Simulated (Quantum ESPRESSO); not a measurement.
Entries from a set of simulations; values are calculated unless marked as measured.

```xyz
6
Lattice="4.001 0.000 0.000 2.000 3.465 0.000 0.000 0.000 21.183" Properties=species:S:1:pos:R:3 subject="An H-terminated Ge(111) film of 4 planes: surface electronic structure" method="DFT, PBEsol, plane waves, ultrasoft GBRV pseudopotentials, scalar-relativistic" program="Quantum ESPRESSO 7.5" settings_of_one_run="cutoff 544.2 eV, 6×6×1 k-mesh, fd occupations, smearing width 0.02 eV, gbrv-pbesol-1.5, 38 bands, spectral half width 0.08 eV, supercell matrix ([1, 0, 0], [0, 1, 0], [0, 0, 1]), weights of the smooth orbitals' plane-wave coefficients, renormalised" notes="The affinity uses the Kohn–Sham gap, which is too small, so the true affinity is lower and the true ionisation potential usually higher." ionisation_potential="4.56 eV" electron_affinity_kohn_sham="3.84 eV"
H     0.000    0.000   14.147
Ge    0.000    0.000   12.594
Ge    4.001    2.310   11.817
Ge    4.001    2.310    9.367
Ge    2.000    1.155    8.589
H     2.000    1.155    7.036
```

Measured cost of this study's runs, whether or not they are used above (PBEsol, Ge2H, 6 atoms, cutoff 544.2 eV), on shared hosts:

| program | run | k-mesh | hardware | wall time |
| --- | --- | --- | --- | --- |
| Quantum ESPRESSO's pw.x | relaxation of atoms | 6×6×1 | 4 MPI ranks of Intel Xeon Platinum 8488C (Sapphire Rapids) | 1.9 min |
| Quantum ESPRESSO's pw.x | SCF | 6×6×1 | 4 MPI ranks of Intel Xeon Platinum 8488C (Sapphire Rapids) | 24 s |
| Quantum ESPRESSO's pp.x and average.x | post-processing | 6×6×1 | 1 thread of Intel Xeon Platinum 8488C (Sapphire Rapids) | 3.6 s |
| Quantum ESPRESSO's pw.x | bands at fixed density | – | 4 MPI ranks of Intel Xeon Platinum 8488C (Sapphire Rapids) | 43 s |

Each time is that of one step. Some steps read the files of earlier runs, which need not all be listed here.

[Logs are printed without paths, hosts, clocks, repeated set-up lines and the standing remarks that a program may print on its own settings, such as how far it seeks lower states.]

[Hosts, paths, dates, database ids (printed as entryN), source tags and the programs' standing remarks are cut or masked in the printed files.]

[Maps of the electrostatic potential energy from the unnamed code leave out the sawtooth potential of an applied field or a dipole correction, so their vacuum need not be flat; work functions include it.]
